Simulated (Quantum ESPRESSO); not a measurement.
# MgH2 (invented, CdI2 type): deformation potentials from strained cells, part 2 of 3

What does a small strain do to the gap and valleys of MgH2 (invented, CdI2 type)? The cell was relaxed beforehand at this level; its volume lies 23.4 % under that of the starting entry.

Quantum ESPRESSO 7.5; DFT LDA, scalar-relativistic, plane waves, GBRV ultrasoft pseudopotentials.

So far. Step 2 (Ground state): At this level the gap is 3.65 eV on the k-mesh of the self-consistent run, which can miss the band edges. Step 3 (Effective masses): The refined gap is 3.488 eV, 165 meV under the value on the ground-state mesh, which misses an extremum.

### 8. Ground state of the strained cell: along x, +1 %

A stretch along x gives the potentials and stresses for that axis.

The cell differs from the one that the last finished run ended in (a 2.937 → 2.997 Å, b 2.937 → 2.975 Å, c 4.142 → 4.184 Å, γ 120.0 → 120.2°).

File relax.in:

```
&CONTROL
  calculation   = 'relax'
  prefix        = 'x'
  outdir        = './tmp'
  pseudo_dir    = './pseudo'
  tprnfor       = .true.
  tstress       = .true.
  forc_conv_thr = 1.5d-04
  etot_conv_thr = 1.0d-06
  nstep         = 40
/
&SYSTEM
  ibrav       = 0
  nat         = 3
  ntyp        = 2
  ecutwfc     = 45.0
  ecutrho     = 270.0
  occupations = 'fixed'
  nbnd        = 8
/
&ELECTRONS
  conv_thr         = 1.0d-10
  mixing_beta      = 0.7
  electron_maxstep = 100
/
&IONS
/
ATOMIC_SPECIES
 Mg     24.3050  Mg.upf
 H       1.0080  H.upf
CELL_PARAMETERS angstrom
     2.996794161    0.000000000    0.000000000
    -1.498397081    2.569603835    0.000000000
     0.000000000    0.000000000    4.183560042
ATOMIC_POSITIONS crystal
 Mg     0.000000000   0.000000000   0.000000000
 H      0.333333333   0.666666667   0.223590574
 H      0.666666667   0.333333333   0.776409426
K_POINTS automatic
 6 6 4 0 0 0
```

Command:

```
> OMP_NUM_THREADS=1 mpirun -n 4 pw.x -nk 4 -in relax.in > relax.out
```

What it wrote:

```text
[banner, memory and clock lines left out]
Program PWSCF v.7.5

     Message from routine setup:
     using ibrav=0 with symmetry is DISCOURAGED, use correct ibrav instead

     G-vector sticks info

     bravais-lattice index     =            0
     lattice parameter (alat)  =       5.6631  a.u.
     unit-cell volume          =     217.4031 (a.u.)^3
     number of atoms/cell      =            3
     number of atomic types    =            2
     number of electrons       =        12.00
[...]
bfgs converged in   7 scf cycles and   6 bfgs steps
     (criteria: energy <  1.0E-06 Ry, force <  1.5E-04 Ry/Bohr)

     End of BFGS Geometry Optimization

     Final energy             =    -127.3888882937 Ry

     File ./tmp/x.bfgs deleted, as requested
Begin final coordinates

ATOMIC_POSITIONS (crystal)
[...]
H                0.3334642461        0.6669284932        0.2223641855
H                0.6665357539        0.3330715068        0.7776358145
End final coordinates

     XML data file, charge density, pseudopotentials, collected wavefunctions
[key lines of the parts left out:]
!    total energy              =    -127.38888829 Ry
convergence has been achieved in   5 iterations
```

Wall time 7.6 s (4 MPI ranks of Arm Neoverse V1, shared host); peak memory 0.15 GiB; 30 s of CPU time.

Step by step:

```tsv
step	energy less that of the first step (eV)	largest force (eV/Å)
1	0.0000	0.0203
2	0.0000	0.0187
3	0.0000	0.0169
4	-0.0001	0.0142
5	-0.0001	0.0101
6	-0.0001	0.0040
7	-0.0001	0.0001
```

The relaxed structure:

```
Mg H
1.0
     2.99679    0.00000    0.00000
    -1.49840    2.56960    0.00000
     0.00000    0.00000    4.18356
Mg H
1 2
Direct
  0.00000 0.00000 0.00000
  0.33346 0.66693 0.22236
  0.66654 0.33307 0.77764
```

From the first step to the last the energy fell by 0.000 eV, and the largest move was 0.005 Å (H2 and 1 other atom alike).

### 9. Strained cell: along x, +1 %

File bands.in:

```
&CONTROL
  verbosity = 'high'
  calculation   = 'bands'
  prefix        = 'x'
  outdir        = './tmp'
  pseudo_dir    = './pseudo'
/
&SYSTEM
  nbnd = 12
  ibrav       = 0
  nat         = 3
  ntyp        = 2
  ecutwfc     = 45.0
  ecutrho     = 270.0
  occupations = 'fixed'
/
&ELECTRONS
  diago_full_acc = .true.
  diago_thr_init = 1.0d-9
  conv_thr         = 1.0d-10
  mixing_beta      = 0.7
  electron_maxstep = 100
/
ATOMIC_SPECIES
 Mg     24.3050  Mg.upf
 H       1.0080  H.upf
CELL_PARAMETERS angstrom
     2.996794161    0.000000000    0.000000000
    -1.498397081    2.569603835    0.000000000
     0.000000000    0.000000000    4.183560042
ATOMIC_POSITIONS crystal
 Mg     0.000000000   0.000000000   0.000000000
 H      0.333464246   0.666928493   0.222364186
 H      0.666535754   0.333071507   0.777635814
K_POINTS crystal
 10
  -0.446057312  0.446057312  0.386753058 1
   0.000000000 -0.446057312  0.386753058 1
  -0.446057312  0.000000000 -0.386753058 1
   0.333333333  0.333333333  0.000000000 1
  -0.369112946  0.184922843  0.000012664 1
  -0.184190103 -0.184922843  0.000012664 1
  -0.369112946  0.184190103 -0.000012664 1
  -0.184190103  0.369112946 -0.000012664 1
  -0.184922843 -0.184190103 -0.000012664 1
   0.184922843 -0.369112946 -0.000012664 1
```

Command:

```
> OMP_NUM_THREADS=1 mpirun -n 4 pw.x -nk 4 -in bands.in > bands.out
```

What it wrote:

```text
[banner, memory and clock lines left out]
Program PWSCF v.7.5

     Atomic positions and unit cell read from directory:
     ./tmp/x.save/

     Message from routine setup:
     using ibrav=0 with symmetry is DISCOURAGED, use correct ibrav instead

     G-vector sticks info

     bravais-lattice index     =            0
     lattice parameter (alat)  =       5.6631  a.u.
     unit-cell volume          =     217.4031 (a.u.)^3
     number of atoms/cell      =            3
     number of atomic types    =            2
     number of electrons       =        12.00
[...]
12.6997  12.8783  14.5504  16.0936

          k =-0.4461-0.2601-0.2770 (  1105 PWs)   bands (ev):

   -71.8000 -39.2643 -39.2543 -39.2215  -1.3105   0.2642   4.7565   6.5175
    12.8395  13.1267  14.7151  16.3195

          k = 0.3333 0.5831 0.0000 (  1134 PWs)   bands (ev):

   -71.7990 -39.2530 -39.2490 -39.2482  -0.2280  -0.1842   5.3311   8.9083
     8.9396  11.7415  13.4650  13.5296

     [... levels at further points cut ...]
          k = 0.1849-0.3226-0.0000 (  1108 PWs)   bands (ev):

   -71.8013 -39.2559 -39.2467 -39.2225  -3.3947   1.3272   7.7694   7.8762
     9.5373  12.9929  14.9388  17.9440

     XML data file, pseudopotentials, collected wavefunctions
```

The job ended after 1.1 s (4 MPI ranks; peak memory 0.15 GiB; 4 s of CPU time).

From the highest filled level of the list; bands 1 to 6 are filled. Levels at the listed points:

```tsv
k1	k2	k3	band 4 (eV)	band 5 (eV)	band 6 (eV)	band 7 (eV)	band 8 (eV)	band 9 (eV)
-0.4461	0.4461	0.3868	-40.55	-2.638	-1.063	3.429	5.19	11.51
0	-0.4461	0.3868	-40.55	-2.584	-1.016	3.506	5.281	11.37
-0.4461	0	-0.3868	-40.55	-2.638	-1.063	3.429	5.19	11.51
0.3333	0.3333	0	-40.58	-1.555	-1.512	4.004	7.581	7.612
-0.3691	0.1849	0	-40.55	-4.752	-0.0157	6.465	6.485	8.186
-0.1842	-0.1849	0	-40.55	-4.722	0	6.45	6.541	8.21
-0.3691	0.1842	0	-40.55	-4.752	-0.0157	6.465	6.485	8.186
-0.1842	0.3691	0	-40.55	-4.722	0	6.45	6.541	8.21
-0.1849	-0.1842	0	-40.55	-4.722	-1.00e-4	6.442	6.549	8.21
0.1849	-0.3691	0	-40.55	-4.722	-1.00e-4	6.442	6.549	8.21
```

### 10. Ground state of the strained cell: along x, -1 %

The opposite sign, so that central differences cancel the even orders.

The cell differs from the one that the last finished run ended in (a 2.997 → 2.937 Å, b 2.975 → 2.960 Å, γ 120.2 → 119.8°).

Edit relax.in of step 8 so:

```diff
@@ -31,4 +31,4 @@
 CELL_PARAMETERS angstrom
-     2.996794161    0.000000000    0.000000000
-    -1.498397081    2.569603835    0.000000000
+     2.937451703    0.000000000    0.000000000
+    -1.468725851    2.569603835    0.000000000
      0.000000000    0.000000000    4.183560042
```

Command:

```
> OMP_NUM_THREADS=1 mpirun -n 4 pw.x -nk 4 -in relax.in > relax.out
```

What it wrote:

```text
[banner, memory and clock lines left out]
Program PWSCF v.7.5

     Message from routine setup:
     using ibrav=0 with symmetry is DISCOURAGED, use correct ibrav instead

     G-vector sticks info

     bravais-lattice index     =            0
     lattice parameter (alat)  =       5.5510  a.u.
     unit-cell volume          =     213.0981 (a.u.)^3
     number of atoms/cell      =            3
     number of atomic types    =            2
     number of electrons       =        12.00
[...]
bfgs converged in   7 scf cycles and   6 bfgs steps
     (criteria: energy <  1.0E-06 Ry, force <  1.5E-04 Ry/Bohr)

     End of BFGS Geometry Optimization

     Final energy             =    -127.3888637869 Ry

     File ./tmp/x.bfgs deleted, as requested
Begin final coordinates

ATOMIC_POSITIONS (crystal)
[...]
H                0.3331554631        0.6663109271        0.2247756044
H                0.6668445369        0.3336890729        0.7752243956
End final coordinates

     XML data file, charge density, pseudopotentials, collected wavefunctions
[key lines of the parts left out:]
!    total energy              =    -127.38886379 Ry
convergence has been achieved in   5 iterations
```

Wall time 8.1 s (4 MPI ranks); peak memory 0.15 GiB.

The steps of the relaxation:

```tsv
step	energy less that of the first step (eV)	largest force (eV/Å)
1	0.0000	0.0206
2	0.0000	0.0189
3	0.0000	0.0170
4	-0.0001	0.0141
5	-0.0001	0.0098
6	-0.0001	0.0034
7	-0.0001	0.0004
```

The relaxed structure:

```xyz
3
Lattice="2.9375 0.0000 0.0000 -1.4687 2.5696 0.0000 0.0000 0.0000 4.1836" Properties=species:S:1:pos:R:3 pbc="T T T"
Mg    0.0000    0.0000    0.0000
H     0.0000    1.7122    0.9404
H     1.4687    0.8574    3.2432
```

First to last step the energy falls by 0.000 eV; the largest move, 0.005 Å, is that of H3 and 1 other atom alike.

### 11. Strained cell: along x, -1 %

Edit bands.in of step 9 so:

```diff
@@ -27,4 +27,4 @@
 CELL_PARAMETERS angstrom
-     2.996794161    0.000000000    0.000000000
-    -1.498397081    2.569603835    0.000000000
+     2.937451703    0.000000000    0.000000000
+    -1.468725851    2.569603835    0.000000000
      0.000000000    0.000000000    4.183560042
@@ -32,4 +32,4 @@
  Mg     0.000000000   0.000000000   0.000000000
- H      0.333464246   0.666928493   0.222364186
- H      0.666535754   0.333071507   0.777635814
+ H      0.333155463   0.666310927   0.224775604
+ H      0.666844537   0.333689073   0.775224396
 K_POINTS crystal
```

Command:

```
> OMP_NUM_THREADS=1 mpirun -n 4 pw.x -nk 4 -in bands.in > bands.out
```

What it wrote:

```text
[banner, memory and clock lines left out]
Program PWSCF v.7.5

     Atomic positions and unit cell read from directory:
     ./tmp/x.save/

     Message from routine setup:
     using ibrav=0 with symmetry is DISCOURAGED, use correct ibrav instead

     G-vector sticks info

     bravais-lattice index     =            0
     lattice parameter (alat)  =       5.5510  a.u.
     unit-cell volume          =     213.0981 (a.u.)^3
     number of atoms/cell      =            3
     number of atomic types    =            2
     number of electrons       =        12.00
[...]
13.2171  13.5774  15.0292  16.7258

          k =-0.4461-0.2550-0.2716 (  1084 PWs)   bands (ev):

   -71.6319 -39.1039 -39.0842 -39.0563  -1.1654   0.3992   4.9535   6.7258
    13.0745  13.3230  14.8702  16.4926

          k = 0.3333 0.5716 0.0000 (  1108 PWs)   bands (ev):

   -71.6310 -39.0865 -39.0855 -39.0821  -0.1004  -0.0548   5.5811   9.0151
     9.0481  11.9520  13.6348  13.6995

     [... levels at further points cut ...]
          k = 0.1849-0.3163-0.0000 (  1084 PWs)   bands (ev):

   -71.6337 -39.0866 -39.0821 -39.0567  -3.3430   1.4048   7.9425   8.0432
     9.7011  13.2251  15.2169  18.2009

     XML data file, pseudopotentials, collected wavefunctions
```

Run time: 1.1 s. Hardware: 4 MPI ranks; peak memory 0.15 GiB; 4.1 s of CPU time.

From the highest filled level of the list; bands 1 to 6 are filled. Levels at the listed points:

```tsv
k1	k2	k3	band 4 (eV)	band 5 (eV)	band 6 (eV)	band 7 (eV)	band 8 (eV)	band 9 (eV)
-0.4461	0.4461	0.3868	-40.48	-2.587	-1.022	3.532	5.304	11.65
0	-0.4461	0.3868	-40.48	-2.643	-1.071	3.452	5.212	11.8
-0.4461	0	-0.3868	-40.48	-2.587	-1.022	3.532	5.304	11.65
0.3333	0.3333	0	-40.5	-1.522	-1.476	4.159	7.593	7.626
-0.3691	0.1849	0	-40.48	-4.734	0	6.575	6.614	8.301
-0.1842	-0.1849	0	-40.48	-4.765	-0.017	6.513	6.629	8.28
-0.3691	0.1842	0	-40.48	-4.734	0	6.575	6.614	8.301
-0.1842	0.3691	0	-40.48	-4.765	-0.017	6.513	6.629	8.28
-0.1849	-0.1842	0	-40.48	-4.765	-0.0169	6.521	6.622	8.279
0.1849	-0.3691	0	-40.48	-4.765	-0.0169	6.521	6.622	8.279
```

### 12. Ground state of the strained cell: along z, +1 %

A stretch along z gives the potentials and stresses for that axis.

The cell differs from the one that the last finished run ended in (a 2.937 → 2.967 Å, b 2.960 → 2.967 Å, c 4.184 → 4.225 Å, γ 119.8 → 120.0°).

Edit relax.in of step 10 so:

```diff
@@ -31,5 +31,5 @@
 CELL_PARAMETERS angstrom
-     2.937451703    0.000000000    0.000000000
-    -1.468725851    2.569603835    0.000000000
-     0.000000000    0.000000000    4.183560042
+     2.967122932    0.000000000    0.000000000
+    -1.483561466    2.569603835    0.000000000
+     0.000000000    0.000000000    4.225395642
 ATOMIC_POSITIONS crystal
```

Command:

```
> OMP_NUM_THREADS=1 mpirun -n 4 pw.x -nk 4 -in relax.in > relax.out
```

What it wrote:

```text
[banner, memory and clock lines left out]
Program PWSCF v.7.5

     Message from routine setup:
     using ibrav=0 with symmetry is DISCOURAGED, use correct ibrav instead

     G-vector sticks info

     bravais-lattice index     =            0
     lattice parameter (alat)  =       5.6070  a.u.
     unit-cell volume          =     217.4031 (a.u.)^3
     number of atoms/cell      =            3
     number of atomic types    =            2
     number of electrons       =        12.00
[...]
bfgs converged in   7 scf cycles and   6 bfgs steps
     (criteria: energy <  1.0E-06 Ry, force <  1.5E-04 Ry/Bohr)

     End of BFGS Geometry Optimization

     Final energy             =    -127.3889577223 Ry

     File ./tmp/x.bfgs deleted, as requested
Begin final coordinates

ATOMIC_POSITIONS (crystal)
[...]
H                0.3333333330        0.6666666670        0.2215058509
H                0.6666666670        0.3333333330        0.7784941491
End final coordinates

     XML data file, charge density, pseudopotentials, collected wavefunctions
[key lines of the parts left out:]
!    total energy              =    -127.38895772 Ry
convergence has been achieved in   5 iterations
```

Run time: 5.5 s. Hardware: 4 MPI ranks; peak memory 0.15 GiB; 21 s of CPU time.

### 13. Strained cell: along z, +1 %

Edit bands.in of step 11 so:

```diff
@@ -27,9 +27,9 @@
 CELL_PARAMETERS angstrom
-     2.937451703    0.000000000    0.000000000
-    -1.468725851    2.569603835    0.000000000
-     0.000000000    0.000000000    4.183560042
+     2.967122932    0.000000000    0.000000000
+    -1.483561466    2.569603835    0.000000000
+     0.000000000    0.000000000    4.225395642
 ATOMIC_POSITIONS crystal
  Mg     0.000000000   0.000000000   0.000000000
- H      0.333155463   0.666310927   0.224775604
- H      0.666844537   0.333689073   0.775224396
+ H      0.333333333   0.666666667   0.221505851
+ H      0.666666667   0.333333333   0.778494149
 K_POINTS crystal
```

Command:

```
> OMP_NUM_THREADS=1 mpirun -n 4 pw.x -nk 4 -in bands.in > bands.out
```

What it wrote:

```text
[banner, memory and clock lines left out]
Program PWSCF v.7.5

     Atomic positions and unit cell read from directory:
     ./tmp/x.save/

     Message from routine setup:
     using ibrav=0 with symmetry is DISCOURAGED, use correct ibrav instead

     G-vector sticks info

     bravais-lattice index     =            0
     lattice parameter (alat)  =       5.6070  a.u.
     unit-cell volume          =     217.4031 (a.u.)^3
     number of atoms/cell      =            3
     number of atomic types    =            2
     number of electrons       =        12.00
[...]
12.8553  13.1351  14.6928  16.3583

          k =-0.4461-0.2575-0.2716 (  1106 PWs)   bands (ev):

   -71.7943 -39.2623 -39.2474 -39.2174  -1.3236   0.2620   4.7930   6.5604
    12.8553  13.1351  14.6928  16.3583

          k = 0.3333 0.5774 0.0000 (  1134 PWs)   bands (ev):

   -71.7934 -39.2458 -39.2457 -39.2457  -0.2037  -0.2037   5.4178   8.8364
     8.8364  11.6622  13.4491  13.4491

     [... levels at further points cut ...]
          k = 0.1849-0.3194-0.0000 (  1104 PWs)   bands (ev):

   -71.7959 -39.2492 -39.2430 -39.2180  -3.4182   1.2541   7.7891   7.8366
     9.5156  12.9698  14.9144  17.9588

     XML data file, pseudopotentials, collected wavefunctions
```

The job ended after 1.1 s (4 MPI ranks; peak memory 0.15 GiB; 4.1 s of CPU time).

From the highest filled level of the list; bands 1 to 6 are filled. Levels at the listed points:

```tsv
k1	k2	k3	band 4 (eV)	band 5 (eV)	band 6 (eV)	band 7 (eV)	band 8 (eV)	band 9 (eV)
-0.4461	0.4461	0.3868	-40.47	-2.578	-0.9921	3.539	5.306	11.6
0	-0.4461	0.3868	-40.47	-2.578	-0.9921	3.539	5.306	11.6
-0.4461	0	-0.3868	-40.47	-2.578	-0.9921	3.539	5.306	11.6
0.3333	0.3333	0	-40.5	-1.458	-1.458	4.164	7.582	7.582
-0.3691	0.1849	0	-40.47	-4.672	0	6.535	6.582	8.261
-0.1842	-0.1849	0	-40.47	-4.672	0	6.535	6.582	8.261
-0.3691	0.1842	0	-40.47	-4.672	0	6.535	6.582	8.261
-0.1842	0.3691	0	-40.47	-4.672	0	6.535	6.582	8.261
-0.1849	-0.1842	0	-40.47	-4.672	0	6.535	6.582	8.261
0.1849	-0.3691	0	-40.47	-4.672	0	6.535	6.582	8.261
```

### 14. Ground state of the strained cell: along z, -1 %

The same strain reversed: the difference of the two runs gives the linear term.

The cell differs from the one that the last finished run ended in (c 4.225 → 4.142 Å).

Edit relax.in of step 12 so:

```diff
@@ -33,3 +33,3 @@
     -1.483561466    2.569603835    0.000000000
-     0.000000000    0.000000000    4.225395642
+     0.000000000    0.000000000    4.141724442
 ATOMIC_POSITIONS crystal
```

Command:

```
> OMP_NUM_THREADS=1 mpirun -n 4 pw.x -nk 4 -in relax.in > relax.out
```

What it wrote:

```text
[banner, memory and clock lines left out]
Program PWSCF v.7.5

     Message from routine setup:
     using ibrav=0 with symmetry is DISCOURAGED, use correct ibrav instead

     G-vector sticks info

     bravais-lattice index     =            0
     lattice parameter (alat)  =       5.6070  a.u.
     unit-cell volume          =     213.0981 (a.u.)^3
     number of atoms/cell      =            3
     number of atomic types    =            2
     number of electrons       =        12.00
[...]
bfgs converged in   7 scf cycles and   6 bfgs steps
     (criteria: energy <  1.0E-06 Ry, force <  1.5E-04 Ry/Bohr)

     End of BFGS Geometry Optimization

     Final energy             =    -127.3889458955 Ry

     File ./tmp/x.bfgs deleted, as requested
Begin final coordinates

ATOMIC_POSITIONS (crystal)
[...]
H                0.3333333330        0.6666666670        0.2256281296
H                0.6666666670        0.3333333330        0.7743718704
End final coordinates

     XML data file, charge density, pseudopotentials, collected wavefunctions
[key lines of the parts left out:]
!    total energy              =    -127.38894590 Ry
convergence has been achieved in   5 iterations
```

Run time: 5.5 s. Hardware: 4 MPI ranks; peak memory 0.15 GiB; 22 s of CPU time.

[end of part 2 of 3]

[Launcher and loader lines and one remark on files are left out of these logs.]

[Logs are printed without paths, hosts, clocks, repeated set-up lines and the standing remarks that a program may print on its own settings, such as how far it seeks lower states.]

[Hosts, paths, dates, database ids (printed as entryN), source tags and the programs' standing remarks are cut or masked in the printed files.]
